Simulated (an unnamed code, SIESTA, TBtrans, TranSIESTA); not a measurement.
**Green-function transport: 3 layers of graphene between Cu(111) leads, 2.25 Å off each face**

Aim: how much does the transmission of 3 layers of graphene between Cu(111) leads, 2.25 Å off each face hang on the level of theory, and what does each level cost? The current runs along the third cell vector; the first and last atoms are layers of the leads.

Program: SIESTA 5.4.2, TranSIESTA 5.4.2, TBtrans 5.4.2 and the unnamed code. Level of theory: PBE, numerical atomic orbitals (DZP), PseudoDojo norm-conserving files converted to PSML; other levels are named step by step, in the first sound run; inputs show where later runs differ. Results are calculated unless marked as measured.

In doubt: a PseudoDojo file used here is known to give poor structures and forces, which bears on pressures, cells, forces and phonons.

## (1) Set-up

The cell holds 19 atoms: 13 Cu and 6 C. Its edges and angles: a = 2.574 Å, b = 2.574 Å, c = 36.379 Å, α = 90.0°, β = 90.0°, γ = 60.0°. Regions: left electrode layer, 3 atoms (3 Cu); scattering region, 13 atoms (7 Cu and 6 C); right electrode layer, 3 atoms (3 Cu). The structure's axis is c.

Structure file:

```xyz
19
Lattice="2.5739 0.0000 0.0000 1.2869 2.2290 0.0000 0.0000 0.0000 36.3787" Properties=species:S:1:pos:R:3 pbc="T T T"
Cu    0.0000    0.0000    1.0508
Cu    1.2869    0.7430    3.1523
Cu    2.5739    1.4860    5.2539
Cu    0.0000    0.0000    7.3554
Cu    1.2869    0.7430    9.4570
Cu    2.5739    1.4860   11.5586
C     2.5739    1.4860   13.8086
C     0.0000    0.0000   13.8086
C     1.2869    0.7430   17.1386
C     2.5739    1.4860   17.1386
C     2.5739    1.4860   20.4686
C     0.0000    0.0000   20.4686
Cu    2.5739    1.4860   22.7186
Cu    0.0000    0.0000   24.8201
Cu    1.2869    0.7430   26.9217
Cu    2.5739    1.4860   29.0232
Cu    0.0000    0.0000   31.1248
Cu    1.2869    0.7430   33.2263
Cu    2.5739    1.4860   35.3279
```

## (2) The electrode

First the electrode alone: a periodic run of one principal layer, saved for the self-energies. Its Fermi level is the reference for all that follows.

The input, ELEC.fdf:

```
SystemLabel ELEC
NumberOfAtoms 3
NumberOfSpecies 2
%block ChemicalSpeciesLabel
  1 29 Cu
  2 6 C
%endblock ChemicalSpeciesLabel
LatticeConstant 1.0 Ang
%block LatticeVectors
  2.573869 0.000000 0.000000
  1.286934 2.229036 0.000000
  0.000000 0.000000 6.304665
%endblock LatticeVectors
AtomicCoordinatesFormat Ang
%block AtomicCoordinatesAndAtomicSpecies
  0.000000 0.000000 1.050777 1
  1.286934 0.743012 3.152332 1
  2.573869 1.486024 5.253887 1
%endblock AtomicCoordinatesAndAtomicSpecies
XC.Functional GGA
XC.Authors PBE
PAO.BasisSize DZP
PAO.EnergyShift 0.01 Ry
PAO.SplitNorm 0.15
Mesh.Cutoff 300 Ry
ElectronicTemperature 300 K
Spin non-polarized
MaxSCFIterations 200
SCF.MustConverge true
SCF.DM.Tolerance 0.0001
SCF.H.Tolerance 0.001 eV
SCF.Mixer.Method Pulay
SCF.Mixer.Weight 0.05
SCF.Mixer.History 10
WriteMullikenPop 1
%block kgrid.MonkhorstPack
  10 0 0 0.0
  0 10 0 0.0
  0 0 16 0.0
%endblock kgrid.MonkhorstPack
Diag.ParallelOverK true
TS.HS.Save true
TS.DE.Save true
```

Command:

```
> OMP_NUM_THREADS=1 mpirun -n 4 siesta ELEC.fdf > dzp.lead.out
```

Log:

```text
[set-up: chosen lines alone; mixer, timer, moment and ruler lines and repeats of a warning are left out throughout]
                           *  WELCOME TO SIESTA  *
reinit: Reading from file ELEC.fdf
reinit: System Label: ELEC
Semicore shell(s) with  8 electrons included in the valence for Cu
%block PAO.Basis                 # Define Basis set
# WARNING: This information might be incomplete!
Cu                    5                    # Species label, number of l-shells
 n=3   0   1                         # n, l, Nzeta
   2.152
   1.000
 n=4   0   2                         # n, l, Nzeta
   6.292      4.520
   1.000      1.000
 n=3   1   1                         # n, l, Nzeta
   2.384
   1.000
 n=4   1   1                         # n, l, Nzeta
   6.292
   1.000
 n=3   2   2                         # n, l, Nzeta
   4.057      2.474
   1.000      1.000
C                     2                    # Species label, number of l-shells
 n=2   0   2                         # n, l, Nzeta
   4.484      3.048
   1.000      1.000
 n=2   1   2 P   1                   # n, l, Nzeta, Polarization, NzetaPol
   5.436      3.692
   1.000      1.000
%endblock PAO.Basis
siesta: System type = bulk
initatomlists: Number of atoms, orbitals, and projectors:      3    57    54
redata: Spin configuration                          = none
redata: Mesh Cutoff                                 =   300.0000 Ry
redata: Max. number of SCF Iter                     =      200
Total number of electrons:    57.000000
siesta: k-grid: Number of k-points = 860
Attempting to read DM from file... Failed...
InitMesh: MESH = 24 x 24 x 72 = 41472
InitMesh: Mesh cutoff (required, used) =   300.000   320.398 Ry
[...]
iscf     Eharris(eV)        E_KS(eV)     FreeEng(eV)     dDmax    Ef(eV) dHmax(eV)
   scf:    1   -15344.131937   -15433.377579   -15433.385290  1.852031  3.752233 26.736284
   scf:    2   -15457.492676   -15445.823510   -15445.830769  0.358534  2.918923 22.424273
   scf:    3   -15483.107431   -15474.978180   -15474.980257  1.241837 -0.849146  0.224823
   scf:    4   -15474.995008   -15474.990156   -15474.992374  0.023111 -0.817094  0.262112
   scf:    5   -15474.980132   -15474.987189   -15474.989606  0.070566 -0.986134  0.273293
   scf:    6   -15474.995264   -15474.992288   -15474.994626  0.016340 -0.992355  0.074581
   scf:    7   -15474.987157   -15474.990872   -15474.993134  0.008142 -1.040005  0.177979
   scf:    8   -15474.993247   -15474.992580   -15474.994893  0.005737 -1.014231  0.011071
mix: Pulay -- inversion failed, > SVD [rank/size] 4 / 7
   scf:    9   -15474.992582   -15474.992583   -15474.994900  0.000868 -1.014512  0.002954
   scf:   10   -15474.992583   -15474.992583   -15474.994900  0.000024 -1.014362  0.002208
   scf:   11   -15474.992583   -15474.992583   -15474.994900  0.000024 -1.014256  0.002043
   scf:   12   -15474.992583   -15474.992583   -15474.994900  0.000310 -1.012719  0.000623
   scf:   13   -15474.992583   -15474.992584   -15474.994899  0.000277 -1.013174  0.003967
   scf:   14   -15474.992583   -15474.992583   -15474.994900  0.000167 -1.012782  0.000613
   scf:   15   -15474.992583   -15474.992583   -15474.994900  0.000033 -1.012716  0.000002
SCF Convergence by DM+H criterion
max |DM_out - DM_in|         :     0.0000325302
max |H_out - H_in|      (eV) :     0.0000022300
SCF cycle converged after 15 iterations
[...]
siesta: E_KS(eV) =           -15474.9926
[...]
Max    0.000018    constrained
[...]
siesta: Final energy (eV):
siesta:  Band Struct. =   -2094.296910
siesta:       Kinetic =    7095.382599
siesta:       Hartree =    4651.602925
siesta:         Edftu =       0.000000
siesta:       Eso     =       0.000000
siesta:    Ext. field =       0.000000
siesta:         Exch. =   -1806.920002
siesta:         Corr. =     -95.827488
siesta:     Bulk bias =       0.000000
siesta:   Exch.-corr. =   -1902.747491
siesta:  Ion-electron =  -16525.326271
siesta:       Ion-ion =   -8793.904346
siesta:       Ekinion =       0.000000
siesta: D3 dispersion =       0.000000
siesta:         Total =  -15474.992583
siesta:         Fermi =      -1.012716
[...]
WARNING: BASIS_ENTHALPY and BASIS_HARRIS_ENTHALPY files are deprecated. They will be removed in future releases.
[...]
Mulliken Atomic Populations:
Atom #   charge [q] valence [e]  Species
     1    -0.000000   19.000000  Cu
     2     0.000000   19.000000  Cu
     3    -0.000000   19.000000  Cu
--------------------
 Total     0.000000
[...]
Job completed
Job completed
```

Run time: 14 s. Hardware: 4 MPI ranks of Arm Neoverse V1, shared host; peak memory 0.65 GiB.

Numbers from this step:

```
free energy                                    : -15474.9949 eV
Fermi energy                                   : -1.013 eV
orbitals                                       : 57
largest coupling past the next principal layer : 0 eV
```

SIESTA lists orbital radii in bohr. The longest on the lead's atoms, 6.29 bohr, is 3.33 Å, so two such orbitals overlap up to 6.66 Å; the nearest atoms of layers two apart are 8.54 Å apart. The projectors of the pseudopotentials let the Hamiltonian reach a little farther than the overlap.

A principal layer may touch only the next one. The stored Hamiltonian has no element past the next layer.

## (3) The junction at zero bias, case PBE, DZP

This step: PBE, numerical atomic orbitals (DZP), PseudoDojo norm-conserving files converted to PSML; open system by non-equilibrium Green functions (TranSIESTA 5.4.2).

The scattering region is made self-consistent with the leads attached; the density comes from a contour in the complex plane, and the charge is free to flow in or out.

The input, DEV.fdf:

```
SystemLabel DEV
NumberOfAtoms 19
NumberOfSpecies 2
%block ChemicalSpeciesLabel
  1 29 Cu
  2 6 C
%endblock ChemicalSpeciesLabel
LatticeConstant 1.0 Ang
%block LatticeVectors
  2.573869 0.000000 0.000000
  1.286934 2.229036 0.000000
  0.000000 0.000000 36.378660
%endblock LatticeVectors
AtomicCoordinatesFormat Ang
%block AtomicCoordinatesAndAtomicSpecies
  0.000000 0.000000 1.050777 1
  1.286934 0.743012 3.152332 1
  2.573869 1.486024 5.253887 1
  0.000000 0.000000 7.355442 1
  1.286934 0.743012 9.456997 1
  2.573869 1.486024 11.558552 1
  2.573869 1.486024 13.808552 2
  0.000000 0.000000 13.808552 2
  1.286934 0.743012 17.138552 2
  2.573869 1.486024 17.138552 2
  2.573869 1.486024 20.468552 2
  0.000000 0.000000 20.468552 2
  2.573869 1.486024 22.718552 1
  0.000000 0.000000 24.820107 1
  1.286934 0.743012 26.921662 1
  2.573869 1.486024 29.023217 1
  0.000000 0.000000 31.124772 1
  1.286934 0.743012 33.226327 1
  2.573869 1.486024 35.327882 1
%endblock AtomicCoordinatesAndAtomicSpecies
XC.Functional GGA
XC.Authors PBE
PAO.BasisSize DZP
PAO.EnergyShift 0.01 Ry
PAO.SplitNorm 0.15
Mesh.Cutoff 300 Ry
ElectronicTemperature 300 K
Spin non-polarized
MaxSCFIterations 200
SCF.MustConverge true
SCF.DM.Tolerance 0.002
SCF.H.Tolerance 0.03 eV
TS.SCF.DM.Tolerance 0.0001
TS.SCF.H.Tolerance 2.205e-04 Ry
SCF.Mixer.Method Pulay
SCF.Mixer.Weight 0.05
SCF.Mixer.History 10
WriteMullikenPop 1
%block kgrid.MonkhorstPack
  10 0 0 0.0
  0 10 0 0.0
  0 0 2 0.0
%endblock kgrid.MonkhorstPack
%block TS.Elecs
  Left
  Right
%endblock TS.Elecs
%block TS.Elec.Left
  HS ELEC.TSHS
  DM-init bulk
  chemical-potential Left
  semi-inf-direction -A3
  electrode-position 1
  bulk true
  Eta 0.0001 eV
  Out-of-core true
  tbt.Out-of-core false
%endblock TS.Elec.Left
%block TS.Elec.Right
  HS ELEC.TSHS
  DM-init bulk
  chemical-potential Right
  semi-inf-direction +A3
  electrode-position end -1
  bulk true
  Eta 0.0001 eV
  Out-of-core true
  tbt.Out-of-core false
%endblock TS.Elec.Right
%block TS.ChemPots
  Left
  Right
%endblock TS.ChemPots
%block TS.ChemPot.Left
  mu V/2
  contour.eq
    begin
      C-Left
      T-Left
    end
%endblock TS.ChemPot.Left
%block TS.Contour.C-Left
  part circle
  from -130.0 eV + V/2 to -10 kT + V/2
  points 40
  method g-legendre
%endblock TS.Contour.C-Left
%block TS.Contour.T-Left
  part tail
  from prev to inf
  points 10
  method g-fermi
%endblock TS.Contour.T-Left
%block TS.ChemPot.Right
  mu -V/2
  contour.eq
    begin
      C-Right
      T-Right
    end
%endblock TS.ChemPot.Right
%block TS.Contour.C-Right
  part circle
  from -130.0 eV - V/2 to -10 kT - V/2
  points 40
  method g-legendre
%endblock TS.Contour.C-Right
%block TS.Contour.T-Right
  part tail
  from prev to inf
  points 10
  method g-fermi
%endblock TS.Contour.T-Right
TS.Elecs.Neglect.Principal true
TS.Contours.Eq.Pole 2.5 eV
%block TS.Contours.nEq
  neq
%endblock TS.Contours.nEq
%block TS.Contour.nEq.neq
  part line
  from -|V|/2 - 5 kT to |V|/2 + 5 kT
  delta 0.02 eV
  method mid-rule
%endblock TS.Contour.nEq.neq
Diag.ParallelOverK true
SaveElectrostaticPotential true
DM.UseSaveDM true
SolutionMethod transiesta
TS.Voltage 0 eV
TS.SCF.dQ.Converge false
TS.Contours.nEq.Eta 0.005 eV
```

Command:

```
> OMP_NUM_THREADS=1 mpirun -n 4 siesta DEV.fdf > dzp.scf0.out
```

Log:

```text
[set-up: chosen lines alone; mixer, timer, moment and ruler lines and repeats of a warning are left out throughout]
                           *  WELCOME TO SIESTA  *
reinit: Reading from file DEV.fdf
reinit: System Label: DEV
Semicore shell(s) with  8 electrons included in the valence for Cu
# WARNING: This information might be incomplete!
siesta: System type = bulk
initatomlists: Number of atoms, orbitals, and projectors:     19   325   282
redata: Spin configuration                          = none
redata: Mesh Cutoff                                 =   300.0000 Ry
redata: Max. number of SCF Iter                     =      200
Total number of electrons:   271.000000
siesta: k-grid: Number of k-points = 116
Electrode: Left has very few k-points in the semi-infinite direction, at least 20 is recommended.
ts: Voltage                                         =    0.0000 Volts
ts: Electronic temperature                          =  300.000000 K
ts: Solution method                                 =    BTD
ts:           >> Electrodes <<
ts: >> Left
ts:   Semi-infinite direction for electrode         = negative wrt. E3
ts:   Chemical shift                                =    0.000000 eV
ts:   Electronic temperature                        =  300.000000 K
ts:   Bulk H, S in electrode region                 =    T
ts: >> Right
ts:   Semi-infinite direction for electrode         = positive wrt. E3
ts:   Chemical shift                                =    0.000000 eV
ts:   Electronic temperature                        =  300.000000 K
ts:   Bulk H, S in electrode region                 =    T
ts:            >> Residual contour <<
ts:    Number of poles                              =   16
ts:          >> Equilibrium contour <<
 Left principal cell is perfect!
 Right principal cell is perfect!
Attempting to read DM, EDM from TSDE file... Failed...
Attempting to read DM from file... Failed...
transiesta: Initialization run using siesta
InitMesh: MESH = 24 x 24 x 384 = 221184
InitMesh: Mesh cutoff (required, used) =   300.000   307.944 Ry
[...]
iscf     Eharris(eV)        E_KS(eV)     FreeEng(eV)     dDmax    Ef(eV) dHmax(eV)
   scf:    1   -48972.177261   -61702.692151   -61702.809905  2.184035  3.195293**********
   scf:    2   611261.901798   138417.784763   138417.768197 73.695475 36.013275**********
   scf:    3  -111833.955452   -60981.609365   -60981.626606 74.115757  3.066146**********
   scf:    4   -69440.362970   -67741.404994   -67741.430263  1.561430  2.336389275.686901
   scf:    5   -67598.426804   -67775.811901   -67775.827283  0.223945  2.245033276.240043
   scf:    6   -67966.095730   -67915.313546   -67915.332565  0.198631  1.703649160.811490
   scf:    7   -67954.398822   -67950.115281   -67950.139019  0.105420  1.164823105.769719
   scf:    8   -67978.542669   -67974.380201   -67974.402181  0.189757  0.557935106.440586
   scf:    9   -68026.570889   -68015.175513   -68015.195108  0.284092 -0.358146 51.557469
   scf:   10   -68010.453214   -68021.899333   -68021.912627  0.244773 -1.642617 61.122708
   scf:   11   -68041.915011   -68036.369639   -68036.385013  0.108253 -2.282200 28.842707
   scf:   12   -68038.845378   -68038.262113   -68038.275808  0.033517 -2.351460  9.175249
[... 42 further cycles ...]
ts-scf:   28   -76778.124427   -76778.118043   -76778.118043  0.000252 -2.587743  0.015567
ts-q:         D        E1        C1        E2        C2         dQ
ts-q:   156.763    56.763     0.238    56.763     0.236  0.362E-03
ts-scf:   29   -76778.119533   -76778.118833   -76778.118833  0.000045 -2.587743  0.019296
ts-q:   156.763    56.763     0.238    56.763     0.236  0.314E-03
ts-scf:   30   -76778.117920   -76778.118397   -76778.118397  0.000052 -2.587743  0.018005
ts-q:   156.763    56.763     0.238    56.763     0.236  0.299E-03
ts-scf:   31   -76778.122251   -76778.120330   -76778.120330  0.000075 -2.587743  0.017176
ts-q:   156.763    56.763     0.238    56.763     0.236  0.224E-03
ts-scf:   32   -76778.112083   -76778.116238   -76778.116238  0.000072 -2.587743  0.020486
ts-q:   156.763    56.763     0.238    56.763     0.236  0.110E-03
ts-scf:   33   -76778.114823   -76778.115579   -76778.115579  0.000061 -2.587743  0.022278
ts-q:   156.763    56.763     0.238    56.763     0.236  0.661E-04
ts-scf:   34   -76778.114519   -76778.115067   -76778.115067  0.000030 -2.587743  0.022840
ts-q:   156.763    56.763     0.238    56.763     0.236  0.997E-04
ts-scf:   35   -76778.123282   -76778.119161   -76778.119161  0.000095 -2.587743  0.016629
ts-q:   156.763    56.763     0.238    56.763     0.236  0.341E-03
ts-scf:   36   -76778.128230   -76778.123594   -76778.123594  0.000141 -2.587743  0.010151
ts-q:   156.763    56.763     0.238    56.763     0.236  0.306E-03
ts-scf:   37   -76778.123458   -76778.123541   -76778.123541  0.000097 -2.587743  0.007578
ts-q:   156.763    56.763     0.238    56.763     0.236  0.377E-03
ts-scf:   38   -76778.123141   -76778.123311   -76778.123311  0.000068 -2.587743  0.005305
ts-q:   156.763    56.763     0.238    56.763     0.236  0.481E-03
ts-scf:   39   -76778.131581   -76778.127402   -76778.127402  0.000082 -2.587743  0.002397
SCF Convergence by DM+H criterion
max |DM_out - DM_in|         :     0.0000817921
max |H_out - H_in|      (eV) :     0.0023972755
     Q(TS) - Q(dev)          :     0.0004814465
SCF cycle converged after 39 iterations
[...]
siesta: E_KS(eV) =           -68038.5908
[...]
Max    0.556525    constrained
[...]
Max    0.556525    constrained
[...]
transiesta: Charge distribution, target =    271.00000
Total charge                  [Q]  :    271.00048
Device                        [D]  :    156.76252
Left                          [E1] :    56.76342
Left                 / device [C1] :     0.23818
Right                         [E2] :    56.76342
Right                / device [C2] :     0.23636
Other                         [O]  :      0.23658
Excess charge                [dQ]  :  4.81447E-04
[...]
siesta: Final energy (eV):
siesta:  Band Struct. =   -9759.034169
siesta:       Kinetic =   31405.077592
siesta:       Hartree =  113488.160171
siesta:         Edftu =       0.000000
siesta:       Eso     =       0.000000
siesta:    Ext. field =       0.000000
siesta:         Exch. =   -8144.348174
siesta:         Corr. =    -445.731692
siesta:     Bulk bias =       0.000000
siesta:   Exch.-corr. =   -8590.079866
siesta:  Ion-electron = -259237.712948
siesta:       Ion-ion =   54895.964289
siesta:       Ekinion =       0.000000
siesta: D3 dispersion =       0.000000
siesta:         Total =  -68038.590763
ts:         E-dN  =       0.000000
ts:     Band Stru =   -5384.672065
ts:       Kinetic =   17217.537780
ts:      Ion-elec = -253789.709775
ts:         Total =  -76778.127402
siesta:         Fermi =      -2.587743
siesta: Atomic forces (eV/Ang):
siesta:      1    0.000000   -0.000000   -0.004179
siesta:      2   -0.000010   -0.000005   -0.010808
siesta:      3   -0.000038   -0.000021    0.198992
siesta:      4    0.000017    0.000010    0.061464
siesta:      5   -0.000007   -0.000003    0.156443
siesta:      6   -0.000072   -0.000037   -0.556525
siesta:      7   -0.000536   -0.000301    0.075689
siesta:      8    0.000552    0.000312    0.116635
siesta:      9   -0.000292   -0.000184   -0.001637
siesta:     10    0.000291    0.000184   -0.001573
siesta:     11   -0.000491   -0.000275   -0.113228
siesta:     12    0.000508    0.000287   -0.102918
siesta:     13    0.000032    0.000017    0.551401
siesta:     14    0.000004    0.000002   -0.126505
siesta:     15   -0.000005   -0.000004   -0.018854
siesta:     16    0.000018    0.000011    0.041787
siesta:     17    0.000014    0.000008   -0.269253
siesta:     18    0.000005    0.000004    0.002721
siesta:     19   -0.000000   -0.000000    0.003642
siesta: ----------------------------------------
siesta:    Tot   -0.000010    0.000003    0.003295
[...]
WARNING: BASIS_ENTHALPY and BASIS_HARRIS_ENTHALPY files are deprecated. They will be removed in future releases.
[...]
Mulliken Atomic Populations:
Atom #   charge [q] valence [e]  Species
     1    -0.000000   19.000000  Cu
     2     0.000157   18.999843  Cu
     3    -0.000957   19.000957  Cu
     4    -0.002772   19.002772  Cu
     5     0.007780   18.992220  Cu
     6    -0.081329   19.081329  Cu
     7     0.013885    3.986115  C
     8     0.066329    3.933671  C
     9    -0.002095    4.002095  C
    10    -0.004800    4.004800  C
    11     0.013885    3.986115  C
    12     0.068672    3.931328  C
    13    -0.093476   19.093476  Cu
    14     0.016200   18.983800  Cu
    15    -0.001088   19.001088  Cu
    16    -0.000983   19.000983  Cu
    17     0.000024   18.999976  Cu
    18     0.000085   18.999915  Cu
    19    -0.000000   19.000000  Cu
--------------------
 Total    -0.000481
[...]
Job completed
Job completed
```

It took 5.6 min on 4 MPI ranks; peak memory 0.89 GiB.

This step gave:

```yaml
orbitals: 325
excess_charge_of_the_open_region: 4.81e-4 e
```

The open region is not held to a fixed charge; it ends 4.8e-4 electron over neutrality, which is small.

(Continued in part 2 of 5.)

[Logs are printed without paths, hosts, clocks, repeated set-up lines and the standing remarks that a program may print on its own settings, such as how far it seeks lower states.]

[Hosts, paths, dates, database ids (printed as entryN), source tags and the programs' standing remarks are cut or masked in the printed files.]

[The hand estimate by Mott's formula is printed only where it lies within 25 % of the full integral.]
